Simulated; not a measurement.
# CH3 on Au(100), bridge start, 2x2 cell: photoemission fingerprints, part 4 of 4

Aim: how the adsorbate changes the work function, the valence spectrum and the core levels in CH3 on Au(100), bridge start, 2x2 cell. Spin–orbit coupling is left out of the bands throughout.

DFT, PBE, plane-wave PAW, scalar-relativistic; PAW set soft_1.

So far, work function, upper face (eV): step 2 (the clean face) 5.05; step 3 (relaxing the atoms) 4.70; step 4 (bands by layer) 4.70; step 5 (before relaxation) 4.13.

## (7) Z+1 stand-in on atom 7

System of this step: HgH3Au19C. The cell holds 24 atoms: 3 H, 1 C, 19 Au and 1 Hg. Cell: a = 5.883 Å, b = 5.883 Å, c = 25.230 Å, α = 90.0°, β = 90.0°, γ = 90.0°. It derives from Au. Regions: ad, 4 atoms (3 H and 1 C); L1, 4 atoms (3 Au and 1 Hg); L2, 4 atoms (4 Au); L3, 4 atoms (4 Au); rest, 8 atoms (8 Au). Vacuum lies along c.

The same swap on atom 7.

The input, input.yaml:

```yaml
crystal:
  lattice:
    - [5.8831284195, 0.0, 0.0]
    - [0.0, 5.8831284195, 0.0]
    - [0.0, 0.0, 25.23]
  atoms:
    - { symbol: H, position: [0.170708131, -2.79688e-05, 0.7340367617] }
    - { symbol: H, position: [-0.0951782373, 0.15335214, 0.7329873586] }
    - { symbol: H, position: [-0.095219788, 0.8466640664, 0.7329863546] }
    - { symbol: C, position: [-0.005541711, -3.2401e-06, 0.7201294181] }
    - { symbol: Au, position: [0.0009679761, 6.94e-07, 0.6366376114] }
    - { symbol: Au, position: [0.5007077578, 7.78e-08, 0.6241169003] }
    - { symbol: Hg, position: [0.0006584799, 0.5000004007, 0.6241361737] }
    - { symbol: Au, position: [0.5004513487, 0.4999999766, 0.6233276621] }
    - { symbol: Au, position: [0.2465111014, 0.246443751, 0.5446225664] }
    - { symbol: Au, position: [0.7538940195, 0.2466345453, 0.5445929761] }
    - { symbol: Au, position: [0.2465112595, 0.7535562154, 0.5446225163] }
    - { symbol: Au, position: [0.7538937376, 0.7533653211, 0.5445929125] }
    - { symbol: Au, position: [0.0, 0.0, 0.462148236] }
    - { symbol: Au, position: [0.5, 0.0, 0.462148236] }
    - { symbol: Au, position: [0.0, 0.5, 0.462148236] }
    - { symbol: Au, position: [0.5, 0.5, 0.462148236] }
    - { symbol: Au, position: [0.25, 0.25, 0.379706698] }
    - { symbol: Au, position: [0.75, 0.25, 0.379706698] }
    - { symbol: Au, position: [0.25, 0.75, 0.379706698] }
    - { symbol: Au, position: [0.75, 0.75, 0.379706698] }
    - { symbol: Au, position: [0.0, 0.0, 0.297265161] }
    - { symbol: Au, position: [0.5, 0.0, 0.297265161] }
    - { symbol: Au, position: [0.0, 0.5, 0.297265161] }
    - { symbol: Au, position: [0.5, 0.5, 0.297265161] }
kpoints:
  mp_grid: { grid: [6, 6, 1] }
scf:
  occupations: { method: fermi_dirac, width: 0.05 }
  n_extra_bands: 20
hamiltonian:
  xc: pbe
  pseudopotentials: { kind: paw, paw: { folder: soft_1 } }
output:
  forces: true
  write_potential: true
  volumetric_format: []
efield:
  axis: 3
  dipole_correction: true
```

Launch:

```sh
> dft run input.yaml --threads 8 --pin off --max-ram 40960MiB --backend cuda --events-out ev --progress --plain --runs-dir out
```

Numbers of over 12 decimals in the logs are rounded to 6 here.

Log:

```text
[...]
Crystal: 24 atoms, lattice volume = 873.241 Å³
Basis set: ecut = 420 eV, 17009 PW (Γ), exchange–correlation on 80×80×360 points (8 copies of the dense FFT grid, shifted against one another)
Bands: 214, of which v1, the nominal top of the filled ones, is band 194 counted from 1 (193 counted from 0)
Symmetry: 1 space group operations
[...]
k-points: 20 of 36 (time reversal used)
[...]
SCF iter   1: F=—  HF=-263992.256677 eV  |F-HF|=—  |Δ(HF+E_count)|=         —  Δρ=5.00e-2  dr2=3.28e1  ethr=3.10e-3  p=0.000 e·Å  D=2.30e-7 V/Å  ΔV_dip=-0.00 eV  dr2_dipole=1.39e-1  V_vac-E_F(+/−)=4.26/4.26 eV  ⟨swp⟩=6.1  Hψ=16205  notcnv=0  defer=34
[...]
SCF iter   4: F=—  HF=-263983.723446 eV  |F-HF|=—  |Δ(HF+E_count)|=   1.34e-1  Δρ=2.07e-3  dr2=6.19e-2  ethr=1.85e-4  p=0.061 e·Å  D=1.25e-2 V/Å  ΔV_dip=-0.32 eV  dr2_dipole=1.30e-2  V_vac-E_F(+/−)=4.75/5.07 eV  ⟨swp⟩=2.5  Hψ=7220  notcnv=0  defer=185
[...]
SCF 1 converged in 10 iterations: F = -263983.713548 eV  dr2 = 5.17e-8
[...]
SCF converged after 10 iterations
[...]
```

Wall time 3.9 s (1 × NVIDIA GB200 with 8 threads of Arm Neoverse V2, shared host); peak memory 1.7 GiB.

This step gave:

* free energy: -263983.7135 eV
* energy at zero smearing: -263983.6878 eV
* smearing term TS: 0.05146 eV

## (8) Z+1 stand-in on atom 13

System of this step: HgH3Au19C. The cell holds 24 atoms: 3 H, 1 C, 19 Au and 1 Hg. Its edges and angles: a = 5.883 Å, b = 5.883 Å, c = 25.230 Å, α = 90.0°, β = 90.0°, γ = 90.0°. It derives from Au. Regions: ad, 4 atoms (3 H and 1 C); L1, 4 atoms (4 Au); L2, 4 atoms (4 Au); L3, 4 atoms (1 Hg and 3 Au); rest, 8 atoms (8 Au). Vacuum lies along c.

The same swap on atom 13.

input.yaml: that of step 7 with these lines changed.

```diff
@@ -12,3 +12,3 @@
     - { symbol: Au, position: [0.5007077578, 7.78e-08, 0.6241169003] }
-    - { symbol: Hg, position: [0.0006584799, 0.5000004007, 0.6241361737] }
+    - { symbol: Au, position: [0.0006584799, 0.5000004007, 0.6241361737] }
     - { symbol: Au, position: [0.5004513487, 0.4999999766, 0.6233276621] }
@@ -18,3 +18,3 @@
     - { symbol: Au, position: [0.7538937376, 0.7533653211, 0.5445929125] }
-    - { symbol: Au, position: [0.0, 0.0, 0.462148236] }
+    - { symbol: Hg, position: [0.0, 0.0, 0.462148236] }
     - { symbol: Au, position: [0.5, 0.0, 0.462148236] }
```

Log:

```text
[...]
Crystal: 24 atoms, lattice volume = 873.241 Å³
Basis set: ecut = 420 eV, 17009 PW (Γ), exchange–correlation on 80×80×360 points (8 copies of the dense FFT grid, shifted against one another)
Bands: 214, of which v1, the nominal top of the filled ones, is band 194 counted from 1 (193 counted from 0)
Symmetry: 1 space group operations
[...]
k-points: 20 of 36 (time reversal used)
[...]
SCF iter   1: F=—  HF=-263991.856052 eV  |F-HF|=—  |Δ(HF+E_count)|=         —  Δρ=5.00e-2  dr2=3.54e1  ethr=3.10e-3  p=0.000 e·Å  D=2.56e-7 V/Å  ΔV_dip=-0.00 eV  dr2_dipole=9.99e-1  V_vac-E_F(+/−)=4.29/4.29 eV  ⟨swp⟩=6.0  Hψ=16257  notcnv=0  defer=32
[...]
SCF iter   4: F=—  HF=-263983.299005 eV  |F-HF|=—  |Δ(HF+E_count)|=   1.22e-1  Δρ=2.01e-3  dr2=4.92e-2  ethr=1.67e-4  p=0.056 e·Å  D=1.16e-2 V/Å  ΔV_dip=-0.29 eV  dr2_dipole=4.58e-3  V_vac-E_F(+/−)=4.83/5.12 eV  ⟨swp⟩=3.0  Hψ=7859  notcnv=0  defer=163
[...]
SCF 1 converged in 10 iterations: F = -263983.290030 eV  dr2 = 2.11e-8
[...]
SCF converged after 10 iterations
[...]
```

Elapsed: 4.5 s, on 1 × NVIDIA GB200 with 8 threads; peak memory 1.8 GiB.

This step gave:

```
free energy             : -263983.2900 eV
energy at zero smearing : -263983.2608 eV
smearing term TS        : 0.05850 eV
Fermi energy            : 5.165 eV
```

## (9) Shifts from the Z+1 runs

An atom with a screened core hole acts like the next element, so the difference of two such total energies is the shift between the two sites; positive is more bound. Shifts count from the last listed atom of each element.

| atom | region | replaced by | shell meant | free energy (eV) | shift (eV) |
| --- | --- | --- | --- | --- | --- |
| Au6 | layer 1 | Hg | 4f | -263983.715 | -0.42 |
| Au7 | layer 1 | Hg | 4f | -263983.714 | -0.42 |
| Au13 | layer 3 | Hg | 4f | -263983.290 | +0.00 |

The stand-in's nearest image is 5.9 Å away. The method gives no absolute levels and the same shift for every shell of an atom. Sites with equal energies can be equivalent by symmetry.

## (10) Outcome

| Quantity | Value |
| --- | --- |
| work function | 4.70 eV (other face 5.14 eV) |
| change from the clean face | -0.35 eV |
| Au 5d centre of the filled part above −10 eV, from the plotted curve, layer 3 | -3.86 eV |
| Au 5d centre of the filled part above −10 eV, from the plotted curve, layer 1 | -3.41 eV |
| Au core shifts among the listed atoms, from the last listed one | -0.42 to +0.00 eV |

The Fermi level of CH3 on Au(100), bridge start, 2x2 cell lies 4.70 eV (other face 5.14 eV) below the vacuum, a change of -0.35 eV from the clean face. Only the strongest levels a point were stored, too few to count surface states. The group slid 1.5 Å sideways from its starting site. After relaxation C4 stands 2.35 Å above the top layer, bonded to 1 Au atom at 2.11 Å. The bare lower face differs from the lower face of the clean 1×1 slab by 0.07 eV, a measure of the error from mesh and slab. Core shifts by the Z+1 route: Au -0.42 to +0.00 eV. Among the sites run, the most bound Au 4f level is that of Au13 (layer 3), bonded to 12 Au; the least bound, 0.42 eV shallower, that of Au6 (layer 1), tied with Au7, bonded to 8 Au. At 21.2 eV the valence spectrum has its highest listed peaks within 10.8 eV at 2.3 eV (Au 5d), 4.1 eV (Au 5d) and 5.5 eV (Au 5d). At 1486.7 eV the valence spectrum has its highest listed peaks within 13 eV at 2.2 eV (Au 5d) and 4.0 eV (Au 5d). The shell named is the one with most of the intensity, cross sections included, not always the one with most states there. With the starting positions, the work function moves from 4.70 to 4.13 eV. Spin–orbit coupling is left out, which matters for the heavy atoms here. The slab's own atoms span 8.6 Å, so bulk bands appear as a few quantum-well levels, and states of the two faces can mix.

[Logs are printed without paths, hosts, clocks, repeated set-up lines and the standing remarks that a program may print on its own settings, such as how far it seeks lower states.]

[Hosts, paths, dates, database ids (printed as entryN), source tags and the programs' standing remarks are cut or masked in the printed files.]

[Maps of the electrostatic potential energy from the program leave out the sawtooth potential of an applied field or a dipole correction, so their vacuum need not be flat; work functions include it.]
